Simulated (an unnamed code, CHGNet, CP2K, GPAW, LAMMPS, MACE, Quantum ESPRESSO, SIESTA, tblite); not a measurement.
# GPAW runs on glassy 69SiO2-10CaO-10Na2O-10BaO (mol %) (81 atoms), part 2 of 2

Aim: run glassy 69SiO2-10CaO-10Na2O-10BaO (mol %) (81 atoms) in GPAW and see how near its forces come to a plane-wave reference.

Program: GPAW 26.7.0; the method stands at each step. Banners, paths, timers and routine set-up lines are dropped from the logs unmarked, and long logs keep their key lines alone; longer cuts are marked.

So far. Step 3 (PBE, grid h 0.2 Å): Against the first run (29 %), the force difference from the reference is 13 % (18 SCF steps against 10). Step 4 (PBE, LCAO sz(dzp), h 0.18 Å): Against the first run (29 %), the force difference from the reference is 107 %, with 396 basis functions against 1173: the smaller basis costs accuracy.

## Step 5: LDA, LCAO dzp, h 0.18 Å

Method: Kohn-Sham DFT, LDA, PAW, atomic orbitals (dzp).

run.py reads:

```python
import numpy as np
from ase.io import read
from gpaw import GPAW, FermiDirac

atoms = read("structure.xyz")
atoms.calc = GPAW(
    mode="lcao",
    basis="dzp",
    h=0.18,
    xc="LDA",
    kpts={"size": (1, 1, 1), "gamma": True},
    occupations=FermiDirac(0.05),
    maxiter=200,
    symmetry={"point_group": False},
    txt="gpaw.txt",
)
energy = atoms.get_potential_energy(force_consistent=True)
forces = atoms.get_forces()
print(f"energy {energy:.6f} eV")
print("forces (eV/A)")
for i, (a, f) in enumerate(zip(atoms, forces)):
    print(f"{i:4d} {a.symbol:2s} {f[0]:10.5f} {f[1]:10.5f} {f[2]:10.5f}")
print(f"Fermi level {atoms.calc.get_fermi_level():.4f} eV")
for k in range(len(atoms.calc.get_ibz_k_points())):
    for s in range(atoms.calc.get_number_of_spins()):
        e = atoms.calc.get_eigenvalues(kpt=k, spin=s)
        n = np.searchsorted(e, atoms.calc.get_fermi_level())
        print(f"k {k} spin {s} levels about the Fermi level:", np.round(e[max(n - 6, 0):n], 4).tolist(), "|", np.round(e[n:n + 6], 4).tolist())
```

structure.xyz reads:

```xyz
81
Lattice="10.45342 0.00000 0.00000 0.00000 10.45342 0.00000 0.00000 0.00000 10.45342" Properties=species:S:1:pos:R:3 pbc="T T T"
[... 81 atom lines left out: the same atoms as in the first run ...]
```

Command:

```console
> OMP_NUM_THREADS=1 python run.py > output.txt
```

What it wrote:

```text
energy -602.689018 eV
forces (eV/A)
   0 Si    1.34412    0.05474    1.96485
   1 Si    1.98401    1.85951   -0.59258
   2 Si   -1.39819    1.29899    2.03648
   3 Si   -0.09575    0.87932   -0.18296
   4 Si   -1.42478   -0.63844    1.08738
   5 Si   -1.75334    0.82201   -3.08744
   6 Si   -0.69321    0.53892   -1.73321
   7 Si   -0.89903    0.36610    1.52523
   8 Si    3.17437   -0.78644   -1.38351
   9 Si   -0.54686    0.13022   -0.00312
  10 Si   -2.25761    0.97114   -0.49659
  11 Si    0.38006   -4.25647    0.52463
  12 Si    0.65882    1.10030    2.44027
  13 Si   -1.43971   -0.98326    2.03693
  14 Si    2.32756   -0.02854   -1.51512
  15 Si    1.13696    3.60706   -1.84636
  16 Si   -1.95365    0.97593    0.70135
  17 Si   -2.63919    0.73148   -1.62978
  18 Si   -0.61256   -0.49959    1.75491
  19 Si    1.43493    0.79847    3.26495
  20 Ca    0.38143   -0.57021   -0.68621
  21 Ca   -0.76835   -1.01066    1.17907
  22 Ca    0.14352   -0.82874   -1.35187
  23 Na    0.20579   -0.69656    0.02251
[...]
73 O     0.99616   -0.88700   -0.04214
  74 O     0.02997    0.89873    2.22633
  75 O     0.44225   -0.11555    0.63324
  76 O     2.85255   -1.77533   -1.66826
  77 O     0.49089   -0.66397    1.02394
  78 O    -0.35515    0.38495   -0.13681
  79 O     0.43587   -1.00902   -0.21208
  80 O     0.09710    0.05520    1.76803
Fermi level 4.3258 eV
k 0 spin 0 levels about the Fermi level: [2.4749, 2.5632, 2.6645, 2.7329, 2.9634, 2.9999] | [5.6771, 6.5566, 7.0479, 7.2073, 7.2867, 7.515]
```

gpaw.txt:

```text
Input parameters:
  mode=LCAO(),
  basis={'default': 'dzp'},
  h=0.18,
  kpts=MonkhorstPack(size=(1, 1, 1), gamma=True),
  maxiter=200,
  occupations=Occupations(name='fermi-dirac', width=0.05, fixmagmom=False),
  symmetry=Symmetry(point_group=False),
  xc=XC(name='LDA')
Unit cell  # Å
| periodic |         x |         y |         z |   lengths |    angles |
[... lines left out ...]
  Fermi-Dirac:
[... lines left out ...]
convergence criteria:
- Maximum [total energy] change in last 3 cyles: 0.0005 eV / valence electron
[... lines left out ...]
Converged in 10 steps
[... lines left out ...]
  Free energy:    -602.689018
  Extrapolated:   -602.689018
dipole moment: (-1.583872, -21.726598, 26.485223)  # |e|*Ang
Fermi level: 4.326
Eigenvalues  # (at kpt = [0.000, 0.000, 0.000])
| band index |      eig [eV] | occ [0-2] |
|------------|---------------|-----------|
|          0 |       -35.500 |     2.000 |
|        ... |               |           |
|        230 |         2.296 |     2.000 |
|        231 |         2.462 |     2.000 |
[...]
|        245 |         7.789 |     0.000 |
|        ... |               |           |
|        289 |        10.580 |     0.000 |
Gap: 2.677 eV
Transition (v -> c):
  (s=0, k=0, n=237, [0.00, 0.00, 0.00]) -> (s=0, k=0, n=238, [0.00, 0.00, 0.00])
No difference between direct/indirect transitions
```

Numbers from this run, and their distance from the reference:

| Property | Result |
| --- | --- |
| r.m.s. force component | 1.471 eV/Å |
| r.m.s. difference of force components | 235.2 meV/Å |
| longest difference of force vectors | 901.1 meV/Å |
| force difference over r.m.s. force | 18.19 % |
| slope of forces against the reference's | 1.13 |
| correlation of force components | 0.9937 |
| gap (highest filled to lowest empty level) | 2.677 eV |
| gap difference | -0.2672 eV |

Against the first run (29 %), the force difference from the reference is 18 %; another functional landing nearer a PBE reference means that errors partly cancel.

## Step 6: The ladder

Differences are against the plane-wave reference, forces as r.m.s. over components; share is that over the reference's r.m.s. force, slope the least-squares factor from reference forces to these. Total energies of different programs have different zeros and aren't compared.

```tsv
run	Δ force, r.m.s. (meV/Å)	share (%)	slope	Δ gap (eV)	cores
reference	-	-	-	-	8
GPAW PBE, LCAO dzp, h 0.18 Å	376	29.0	1.210	-0.117	1
GPAW PBE, grid h 0.2 Å	169	13.0	1.101	0.0194	2
GPAW PBE, LCAO sz(dzp), h 0.18 Å (coarse)	1387	107	1.718	-0.394	1
GPAW LDA, LCAO dzp, h 0.18 Å	235	18.2	1.130	-0.267	1
```

Rows marked coarse were listed beforehand as settings not expected to be converged; some can still land near the reference.

Symmetry, cutoffs, thresholds, outputs and thread counts weren't matched or tuned between programs.

## Step 7: Results

```json
{
  "nearest in forces": "GPAW PBE, grid h 0.2 Å, 13 %"
}
```

**Reading.** PBE on plane waves or a grid with other potentials, cutoffs or grids, coarse settings apart, differs from the reference by 13 % (GPAW PBE, grid h 0.2 Å) of the r.m.s. force; potentials, valence shells or grid differ, and the table alone doesn't part them. The PBE run in local orbitals, coarse settings apart, differs by 29 % (GPAW PBE, LCAO dzp, h 0.18 Å); basis, grid and potentials can all enter. Rows with another functional or a dispersion term differ by 18 % (GPAW LDA, LCAO dzp, h 0.18 Å), which mixes the change of model with differences of basis and potentials. Runs with settings chosen to be coarse differ by 107 % (GPAW PBE, LCAO sz(dzp), h 0.18 Å), their programs' other errors included. GPAW PBE, LCAO dzp, h 0.18 Å stiffens the forces by a factor of 1.21 while following their directions (correlation 0.987); the slopes of the 4 GPAW runs lie between 1.10 and 1.72. At the same functional, gaps differ from the reference's 2.94 eV by between -0.39 and +0.02 eV. The potentials hold different valence shells: 488 electrons in the reference, 476 in GPAW; this bears on differences. The quench rate of 8 K/ps is many orders above laboratory rates, so the cell is likely richer in defects and strain than a real sample. The network of bonds at the start is that of the classical potential that made the cell, and needn't be the one that DFT or experiment would give. The electronic-structure runs sample only Γ, in a cell whose shortest periodic width is 10 Å. Spin–orbit coupling is left out, which matters for the levels of the heavy elements.

[Also dropped from logs without a mark: logging warnings of Python, and SIESTA's first energy breakdown and zero terms.]

[Logs are printed without paths, hosts, clocks, repeated set-up lines and the standing remarks that a program may print on its own settings, such as how far it seeks lower states.]

[Hosts, paths, dates, database ids (printed as entryN), source tags and the programs' standing remarks are cut or masked in the printed files.]

[This study's Quantum ESPRESSO runs used version 7.5.]
